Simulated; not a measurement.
# Photoemission of Ca on a AlN sheet in every 14 sites, part 2 of 4

Aim: core-level components, unfolded bands and work function of Ca on a AlN sheet in every 14 sites.

DFT, PBEsol, plane-wave PAW, default files, scalar-relativistic.

So far, gap on the k-mesh (eV): step 2 (the plain sheet) 2.95.

### 3. Relaxation

System of this step: CaAl7N7. The cell holds 15 atoms: 1 Ca, 7 N and 7 Al. Cell: a = 8.271 Å, b = 8.271 Å, c = 16.226 Å, α = 90.0°, β = 90.0°, γ = 120.0°. It derives from AlN. How the cell was made: modified sheet; group set above the sheet; group: Ca. Vacuum lies along c.

Levels and vacuum steps follow bond lengths, so the atoms are relaxed first. A dipole correction cancels the field between unlike faces.

Input file input.yaml:

```yaml
crystal:
  lattice:
    - [7.815, 2.7071954122, 0.0]
    - [-6.252, 5.4143908245, 0.0]
    - [0.0, 0.0, 16.2262191308]
  atoms:
    - { symbol: Ca, position: [0.854829046, 0.569603408, 0.568599441], spin: 0.3 }
    - { symbol: "N", position: [0.381557407, 0.477385431, 0.434164824], spin: 0.3 }
    - { symbol: "N", position: [0.523054304, 0.904464761, 0.43330254] }
    - { symbol: "N", position: [0.664989522, 0.333363726, 0.433191817], spin: 0.3 }
    - { symbol: "N", position: [0.093388071, 0.620738495, 0.433023576] }
    - { symbol: "N", position: [0.810464342, 0.761688033, 0.432995436], spin: 0.3 }
    - { symbol: Al, position: [0.189228441, 0.231638912, 0.432762474] }
    - { symbol: Al, position: [0.048615822, 0.808471892, 0.432398398] }
    - { symbol: Al, position: [0.331838346, 0.666160143, 0.432176667] }
    - { symbol: Al, position: [0.90498908, 0.382173972, 0.432155445] }
    - { symbol: Al, position: [0.623960857, 0.521978423, 0.432049989], spin: 0.3 }
    - { symbol: "N", position: [0.24107749, 0.047638079, 0.431908923] }
    - { symbol: Al, position: [0.473053928, 0.096163825, 0.431576143] }
    - { symbol: "N", position: [0.950120384, 0.194435898, 0.431488847] }
    - { symbol: Al, position: [0.760461547, 0.951251808, 0.431400559] }
magnetization:
  spin_polarized: true
kpoints:
  mp_grid: { grid: [3, 3, 1] }
scf:
  occupations: { method: fermi_dirac, width: 0.03 }
  n_extra_bands: 13
hamiltonian:
  xc: pbesol
  pseudopotentials: { kind: paw }
output:
  forces: true
  write_potential: true
  volumetric_format: []
efield:
  axis: 3
  dipole_correction: true
relax:
  f_tol: 0.03
  max_steps: 45
```

The run is started by

```bash
$ dft run input.yaml --threads 8 --pin off --max-ram 12288MiB --backend cpu --events-out ev --progress --plain --runs-dir out
```

Numbers of over 12 decimals in the logs are rounded to 6 here.

The program printed:

```text
Warning: the band count 46 (scf.n_extra_bands) hosts the net moment |M| = 1.5000 μB (N_el = 66) but caps the reachable moment at 2·n_bands − N_el = 26.0000 μB, below the 49 bands that the automatic rule leaves for it — a moment growing past the seed, or the majority channel's smearing tail, pins there with fewer empty majority states than that count leaves; raise or omit scf.n_extra_bands unless the cap is intended
[...]
Crystal: 15 atoms, lattice volume = 961.223 Å³
Basis set: ecut = 420 eV, 18793 PW (Γ), exchange–correlation on 120×120×240 points (8 copies of the dense FFT grid, shifted against one another)
Bands: 46, of which v1, the nominal top of the filled ones, is band 33 counted from 1 (32 counted from 0)
Symmetry: 1 space group operations
k-points: 5 of 9 (time reversal used)
[...]
Starting moments: Σ|m| = 1.5 μB on 5 of 15 sites
[...]
SCF iter   1: F=—  HF=-8151.065043 eV  |F-HF|=—  |Δ(HF+E_count)|=         —  Δρ=4.21e-2 (↑3.78e-2 ↓4.21e-2)  dr2=9.09e1  dr2_m=1.79e-1  M=0.002 μB ∫|m|=0.262 μB  β_m=0.30  ethr=3.10e-3  p=-0.000 e·Å  D=-1.65e-8 V/Å  ΔV_dip=0.00 eV  dr2_dipole=6.23e-1  V_vac-E_F(+/−)=5.33/5.33 eV  ⟨swp⟩=11.9  Hψ=2951  notcnv=0  defer=2
efield: sawtooth ramp at fractional position 0.9500 (placed from the atoms, in the widest stretch of the axis that holds none; the zero of the levels goes with the place), width 0.1000; the density the first Hamiltonian is built on has a dipole p = -0.000 e·Å; the dipole correction subtracts the counter field D = -1.65e-8 V/Å, which shifts the + side's vacuum level by +0.00 eV against the − side's; the planar-averaged density in the ramp window peaks in size at 1.8e-6 e/Å³
[...]
spin=Collinear: Resta preconditioning applied to the charge; magnetization (m = ρ↑ − ρ↓) channel mixes plain (no charge-response kernel on spin).
SCF iter   2: F=—  HF=-8127.028551 eV  |F-HF|=—  |Δ(HF+E_count)|=    2.40e1  Δρ=1.26e-2 (↑1.13e-2 ↓1.26e-2)  dr2=7.08e0  dr2_m=9.29e-2  M=0.006 μB ∫|m|=0.224 μB  β_m=0.30  ethr=3.10e-3  p=0.566 e·Å  D=1.07e-1 V/Å  ΔV_dip=-1.73 eV  dr2_dipole=2.15e-1  V_vac-E_F(+/−)=3.25/4.98 eV  ⟨swp⟩=6.0  Hψ=1419  notcnv=0  defer=68  κ⁻¹=1.0e0(r=1)
[...]
SCF iter   6: F=—  HF=-8124.839756 eV  |F-HF|=—  |Δ(HF+E_count)|=   5.30e-3  Δρ=1.00e-3 (↑9.91e-4 ↓1.00e-3)  dr2=3.43e-3  dr2_m=7.94e-3  M=0.000 μB ∫|m|=0.103 μB  β_m=0.30  ethr=1.69e-5  p=-0.069 e·Å  D=-1.30e-2 V/Å  ΔV_dip=0.21 eV  dr2_dipole=7.16e-5  V_vac-E_F(+/−)=2.92/2.70 eV  ⟨swp⟩=4.4  Hψ=731  notcnv=0  defer=52
[...]
spin-set hold released at iteration 6 (site moments contracting): the magnetisation degrees of freedom join the quasi-Newton model from the next iteration; the mixer history was flushed
SCF iter   7: F=—  HF=-8124.842672 eV  |F-HF|=—  |Δ(HF+E_count)|=   2.92e-3  Δρ=7.52e-4 (↑7.52e-4 ↓7.27e-4)  dr2=1.36e-3  dr2_m=4.45e-3  M=0.000 μB ∫|m|=0.088 μB  β_m=0.30  ethr=5.19e-6  p=-0.064 e·Å  D=-1.21e-2 V/Å  ΔV_dip=0.20 eV  dr2_dipole=4.27e-5  V_vac-E_F(+/−)=2.92/2.73 eV  ⟨swp⟩=2.4  Hψ=690  notcnv=0  defer=52  κ⁻¹=1.0e0(r=1)
density mixer auto → broyden: gapped, with many states about μ (density of states about μ 0.54 of a free-electron gas's, 80 screened modes)
SCF iter   8: F=—  HF=-8124.845691 eV  |F-HF|=—  |Δ(HF+E_count)|=   3.02e-3  Δρ=3.78e-4 (↑3.78e-4 ↓3.77e-4)  dr2=3.02e-4  dr2_m=1.17e-3  M=0.000 μB ∫|m|=0.065 μB  β_m=0.30  ethr=2.07e-6  p=-0.073 e·Å  D=-1.38e-2 V/Å  ΔV_dip=0.22 eV  dr2_dipole=4.81e-6  V_vac-E_F(+/−)=2.94/2.72 eV  ⟨swp⟩=2.0  Hψ=630  notcnv=0  defer=52  κ⁻¹=4.4e-1(r=2)
[...]
SCF iter  17: F=-8124.846914 eV  HF=-8124.846914 eV  |F-HF|=3.74e-8  |Δ(HF+E_count)|=   4.61e-6  Δρ=1.14e-6 (↑1.14e-6 ↓1.10e-6)  dr2=9.21e-9  dr2_m=8.52e-9  M=-0.000 μB ∫|m|=0.002 μB  ethr=1.76e-11  p=-0.076 e·Å  D=-1.43e-2 V/Å  ΔV_dip=0.23 eV  dr2_dipole=1.92e-12  V_vac-E_F(+/−)=2.95/2.72 eV  ⟨swp⟩=13.3  Hψ=3540  notcnv=0
WARN: efield: at this solve's end the planar-averaged density reaches 1.04e-5 e/Å³ inside the ramp window [0.8884, 0.1116] (bound 1e-5 e/Å³); the window's nearer edge stands 5.19 Å from this solve's nearest atom along the axis. Its work functions, free energy, forces, stress, dipole, levels and responses can be off, and this figure does not tell by how much. A short vacuum, a low `basis.ecutwfc` or `basis.ecutrho_ratio` and negative occupations (`scf.occupations.method`) can put density there. See the manual's quickstart, § The vacuum guard
WARN: the starting moments were not kept: the SCF closed with an absolute magnetisation of 2.2e-3 μB, where they sum to 1.5 μB in size (5 sites). That is at most 0.1 of that sum. Measured as dr2_m measures the in/out step, that magnetisation stands 2.0e-7 eV from none, at or under the dr2_threshold of 2.3e-5 eV: it is no larger than a step whose dr2_m would equal this threshold. The system may hold no moment; this SC [...]
SCF 1 converged in 17 iterations: F = -8124.846914 eV  dr2 = 9.21e-9
[...]
relax step   1: F+E_penalty+E_count = -8124.84691442 eV  Δ(F+E_penalty+E_count) = +0.000e0 eV  max|allowed force component| = 3.031e0 eV/Å  Δτ_max = 0.0000 Å  (17 SCF iters, dr2 threshold 2.25e-5 eV, accepted)
[...]
Starting moments: Σ|m| = 1.5 μB on 5 of 15 sites; this step starts from the density that it was given
[...]
iter 1 solved again at ethr=1.90e-4 eV; its pass at ethr=3.10e-3 eV (dr2=1.25e-1 eV) is discarded
SCF iter   1: F=—  HF=-8125.533269 eV  |F-HF|=—  |Δ(HF+E_count)|=         —  Δρ=1.79e-3 (↑1.77e-3 ↓1.79e-3)  dr2=1.18e-1  dr2_m=4.90e-3  M=0.000 μB ∫|m|=0.031 μB  β_m=0.30  ethr=1.90e-4  p=-0.076 e·Å  D=-1.43e-2 V/Å  ΔV_dip=0.23 eV  dr2_dipole=3.01e-6  V_vac-E_F(+/−)=2.75/2.52 eV  ⟨swp⟩=2.0  Hψ=2562  notcnv=0  defer=48
efield: sawtooth ramp at fractional position 0.9500 (handed on by an earlier solve), width 0.1000; the density the first Hamiltonian is built on has a dipole p = -0.076 e·Å; the dipole correction subtracts the counter field D = -1.43e-2 V/Å, which shifts the + side's vacuum level by +0.23 eV against the − side's; the planar-averaged density in the ramp window peaks in size at 1.4e-5 e/Å³
[...]
SCF iter   1: F=—  HF=-8125.786911 eV  |F-HF|=—  |Δ(HF+E_count)|=         —  Δρ=2.76e-3 (↑2.33e-3 ↓2.76e-3)  dr2=3.42e-1  dr2_m=2.39e-3  M=0.000 μB ∫|m|=0.023 μB  β_m=0.30  ethr=1.52e-3  p=-0.094 e·Å  D=-1.78e-2 V/Å  ΔV_dip=0.29 eV  dr2_dipole=4.92e-4  V_vac-E_F(+/−)=2.79/2.51 eV  ⟨swp⟩=4.0  Hψ=1417  notcnv=0  defer=29
[...]
SCF iter   7: F=-8125.666058 eV  HF=-8125.666054 eV  |F-HF|=3.94e-6  |Δ(HF+E_count)|=   2.80e-5  Δρ=9.33e-6 (↑9.33e-6 ↓9.30e-6)  dr2=5.47e-6  dr2_m=1.63e-8  M=0.000 μB ∫|m|=0.001 μB  ethr=7.71e-8  p=-0.070 e·Å  D=-1.31e-2 V/Å  ΔV_dip=0.21 eV  dr2_dipole=2.77e-8  V_vac-E_F(+/−)=2.77/2.56 eV  ⟨swp⟩=11.4  Hψ=3848  notcnv=0
[...]
SCF 3 converged in 7 iterations: F = -8125.666058 eV  dr2 = 5.47e-6
relax step   3: F+E_penalty+E_count = -8125.66605808 eV  Δ(F+E_penalty+E_count) = -1.596e-1 eV  max|allowed force component| = 3.229e-1 eV/Å  Δτ_max = 0.1251 Å  (7 SCF iters, dr2 threshold 1.00e-4 eV, accepted)
[...]
relax step   4: F+E_penalty+E_count = -8125.74297337 eV  Δ(F+E_penalty+E_count) = -7.692e-2 eV  max|allowed force component| = 4.678e-1 eV/Å  Δτ_max = 0.0833 Å  (10 SCF iters, dr2 threshold 6.51e-6 eV, accepted)
[...]
relax step   5: F+E_penalty+E_count = -8125.84076704 eV  Δ(F+E_penalty+E_count) = -9.779e-2 eV  max|allowed force component| = 3.586e-1 eV/Å  Δτ_max = 0.1971 Å  (10 SCF iters, dr2 threshold 1.37e-5 eV, accepted)
[...]
relax step   6: F+E_penalty+E_count = -8125.87124713 eV  Δ(F+E_penalty+E_count) = -3.048e-2 eV  max|allowed force component| = 3.638e-1 eV/Å  Δτ_max = 0.1247 Å  (9 SCF iters, dr2 threshold 7.56e-5 eV, accepted)
[...]
relax step   7: F+E_penalty+E_count = -8125.90296610 eV  Δ(F+E_penalty+E_count) = -3.172e-2 eV  max|allowed force component| = 8.803e-2 eV/Å  Δτ_max = 0.0439 Å  (7 SCF iters, dr2 threshold 7.78e-5 eV, accepted)
[...]
relax step   8: F+E_penalty+E_count = -8125.89517116 eV  Δ(F+E_penalty+E_count) = +7.795e-3 eV  max|allowed force component| = 2.040e-1 eV/Å  Δτ_max = 0.0500 Å  (16 SCF iters, rejected (line search))
SCF iter   1: F=—  HF=-8125.908815 eV  |F-HF|=—  |Δ(HF+E_count)|=         —  Δρ=4.00e-4 (↑3.26e-4 ↓4.00e-4)  dr2=1.28e-2  dr2_m=7.66e-5  M=-0.000 μB ∫|m|=0.005 μB  β_m=0.30  ethr=2.17e-4  p=0.272 e·Å  D=5.13e-2 V/Å  ΔV_dip=-0.83 eV  dr2_dipole=1.18e-3  V_vac-E_F(+/−)=2.29/3.13 eV  ⟨swp⟩=3.1  Hψ=1087  notcnv=0  defer=42
[...]
SCF iter  14: F=-8125.906497 eV  HF=-8125.906497 eV  |F-HF|=3.81e-10  |Δ(HF+E_count)|=  8.46e-10  Δρ=8.02e-8 (↑7.07e-8 ↓8.02e-8)  dr2=5.15e-12  dr2_m=4.85e-11  M=0.000 μB ∫|m|=0.000 μB  ethr=1.00e-12  p=0.278 e·Å  D=5.23e-2 V/Å  ΔV_dip=-0.85 eV  dr2_dipole=7.44e-14  V_vac-E_F(+/−)=2.27/3.12 eV  ⟨swp⟩=6.0  Hψ=2086  notcnv=0
[...]
SCF 9 converged in 14 iterations: F = -8125.906497 eV  dr2 = 5.15e-12
relax step   9: F+E_penalty+E_count = -8125.90649666 eV  Δ(F+E_penalty+E_count) = -3.531e-3 eV  max|allowed force component| = 1.041e-2 eV/Å  Δτ_max = 0.0182 Å  (14 SCF iters, accepted)
NSCF: frozen V_eff on 5 k-points
the band table was solved once a step of the walk had ended and its energy, with any forces and stress, was formed, with the checks that follow a solve (3134 applications of the Hamiltonian). They found nothing against the state; the energy, forces and stress were not computed again (output.eigenvalues in the input reference)
[...]
SCF converged after 14 iterations
Stability not checked: this state was not tested for a lower state beside it, because the mixer in use, unlike msr1, does not test its closes by its own steps (another_mixer; see scf.mixing.algorithm and scf.lower_state_search)
Magnetization: 0.0000 μB (33.0000 up, 33.0000 down)
Absolute magnetization: 0.0002 μB (∫|ρ↑−ρ↓|, with the PAW one-centre terms)
[...]
Per-site moments (μB) at R_I (Å): [(1.4128538185598698e-6, 1.011124), (-2.578233962161045e-7, 0.749488), (-1.228905800365955e-7, 0.749533), (-3.288280117222806e-6, 0.767072), (-3.4475788317982716e-6, 0.767084), (-3.2792685383505214e-6, 0.767041), (-4.487873343641919e-8, 0.749595), (-1.1112895631497484e-6, 0.749528), (-8.714434015370579e-8, 0.749539), (-1.0715227208872641e-6, 0.749433), (-1.2581026151866828e-6, 0.749488), (-3.4026752411515205e-7, 0.749528), (-9.03224258430974e-8, 0.749533), (-3.4973501582792873e-7, 0.749433), (-9.069616667400687e-8, 0.749533)]
Free energy (F): -8125.906497 eV
[...]
Internal energy: -8125.906495 eV  (E = F + TS)
E sigma→0 (E₀):  -8125.906496 eV
Entropy (-TS):   -0.000001 eV (-0.000 meV/atom)
Fermi energy:    -0.291184 eV
Dipole field:    D = 0.052292 V/Å  (p = 0.277780 e·Å, saw-weighted, corrected)
Work function:   Φ+ = 2.2668 eV   Φ− = 3.1153 eV
Levels:          The Fermi level and band energies are counted from a zero that moves with the ramp; work functions are not
Vacuum region:   at the solve's end the planar-averaged density reaches 1.86e-5 e/Å³ inside the ramp window [0.8884, 0.1116] (bound 1e-5 e/Å³)
[...]
--- Forces (eV/Å), atoms counted from 1 ---
  atom   1  Ca    -0.00005589     0.00015789     0.00372954
  atom   2  N      0.00048680    -0.00227209    -0.00047196
  atom   3  N      0.00022755     0.00013737     0.00344391
  atom   4  N     -0.00311463    -0.00381015    -0.00217985
  atom   5  N      0.00461656    -0.00004088    -0.00380475
  atom   6  N     -0.00182832     0.00321923    -0.00270030
  atom   7  Al    -0.00085345    -0.00066382    -0.00293937
  atom   8  Al     0.00222724    -0.01040861     0.00111384
  atom   9  Al    -0.00229400     0.00176091     0.00194310
  atom  10  Al    -0.01038444     0.00565907    -0.00041604
  atom  11  Al     0.00866309     0.00619575    -0.00011672
  atom  12  N     -0.00254132     0.00042371    -0.00194829
  atom  13  Al     0.00187225     0.00025082     0.00285681
  atom  14  N      0.00381630     0.00108251    -0.00135764
  atom  15  Al    -0.00083787    -0.00169139     0.00272484
  max |Σ_I F_I| component: 1.23e-4 eV/Å
--- Band table (eV; the first three rows and the last of 10) ---
  k-point 0 ↑: bands = [... 29 lower, -3.8477, -3.7675, -3.7670, -1.2956, 0.0696, 0.8305, 0.8309, 1.2239, ... 9 higher]
  k-point 1 ↑: bands = [... 29 lower, -4.0097, -3.7538, -3.4646, -0.9074, 0.1799, 0.3573, 0.7748, 0.8994, ... 9 higher]
  k-point 2 ↑: bands = [... 29 lower, -4.0096, -3.7539, -3.4644, -0.9073, 0.1798, 0.3574, 0.7749, 0.8989, ... 9 higher]
  k-point 4 ↓: bands = [... 29 lower, -4.0096, -3.7539, -3.4644, -0.9074, 0.1799, 0.3577, 0.7745, 0.8988, ... 9 higher]
--- Relaxed structure (9 steps of the walk, 8 accepted, 0 SCFs on fresh bases) ---
  F+E_penalty+E_count = -8125.90649666 eV   max|allowed force component| = 1.041e-2 eV/Å
  atoms:
    - { symbol: Ca, position: [0.856791, 0.571209, 0.559729] }
    - { symbol: N, position: [0.378910, 0.478971, 0.420559] }
    - { symbol: N, position: [0.523439, 0.904470, 0.446026] }
    - { symbol: N, position: [0.672877, 0.342787, 0.452931] }
    - { symbol: N, position: [0.085130, 0.615606, 0.452975] }
    - { symbol: N, position: [0.812318, 0.755046, 0.452943] }
    - { symbol: Al, position: [0.190115, 0.237803, 0.419748] }
    - { symbol: Al, position: [0.049348, 0.810170, 0.416658] }
    - { symbol: Al, position: [0.329864, 0.665861, 0.442357] }
    - { symbol: Al, position: [0.903247, 0.378548, 0.416724] }
    - { symbol: Al, position: [0.617725, 0.524690, 0.416690] }
    - { symbol: N, position: [0.242458, 0.048990, 0.420584] }
    - { symbol: Al, position: [0.478411, 0.098046, 0.442338] }
    - { symbol: N, position: [0.948949, 0.185456, 0.420587] }
    - { symbol: Al, position: [0.762045, 0.949504, 0.442345] }
```

It took 3.1 min on 8 threads of Arm Neoverse N1, shared host; peak memory 2.2 GiB; 24 min of CPU time.

The steps of the relaxation:

| step | energy less that of the first step (eV) | largest force component (eV/Å) |
| --- | --- | --- |
| 1 | 0.0000 | 3.0308 |
| 2 | -0.6596 | 1.2993 |
| 3 | -0.8191 | 0.3229 |
| 4 | -0.8961 | 0.4678 |
| 5 | -0.9939 | 0.3586 |
| 6 | -1.0243 | 0.3638 |
| 7 | -1.0561 | 0.0880 |
| 8 | -1.0483 | 0.2040 |
| 9 | -1.0596 | 0.0104 |

Relaxation step 8 was tried and not accepted.

The atoms that moved most (Å):

| atom | dx | dy | dz | length |
| --- | --- | --- | --- | --- |
| N6 | 0.056 | -0.031 | 0.324 | 0.330 |
| N5 | -0.032 | -0.050 | 0.324 | 0.329 |
| N4 | 0.003 | 0.072 | 0.320 | 0.328 |
| Al11 | -0.066 | -0.002 | -0.249 | 0.258 |
| Al8 | -0.005 | 0.011 | -0.255 | 0.256 |
| Al10 | 0.009 | -0.024 | -0.250 | 0.252 |
| N2 | -0.031 | 0.001 | -0.221 | 0.223 |
| Al7 | -0.032 | 0.036 | -0.211 | 0.217 |

This step gave:

- free energy: -8125.9065 eV
- Fermi energy: -0.2912 eV
- symmetry operations: 1
- gap on the k-mesh: 0.7381 eV
- ionisation potential, upper face: 2.643 eV
- upper vacuum level less the lowest empty level (Kohn–Sham affinity): 1.905 eV
- ionisation potential, lower face: 3.492 eV

The relaxation ends 71 meV an atom lower, with a largest force component of 0.010 eV/Å. The starting moments have collapsed: the run ends non-magnetic.

[end of part 2 of 4]

[Logs are printed without paths, hosts, clocks, repeated set-up lines and the standing remarks that a program may print on its own settings, such as how far it seeks lower states.]

[Hosts, paths, dates, database ids (printed as entryN), source tags and the programs' standing remarks are cut or masked in the printed files.]

[Maps of the electrostatic potential energy from the program leave out the sawtooth potential of an applied field or a dipole correction, so their vacuum need not be flat; work functions include it.]
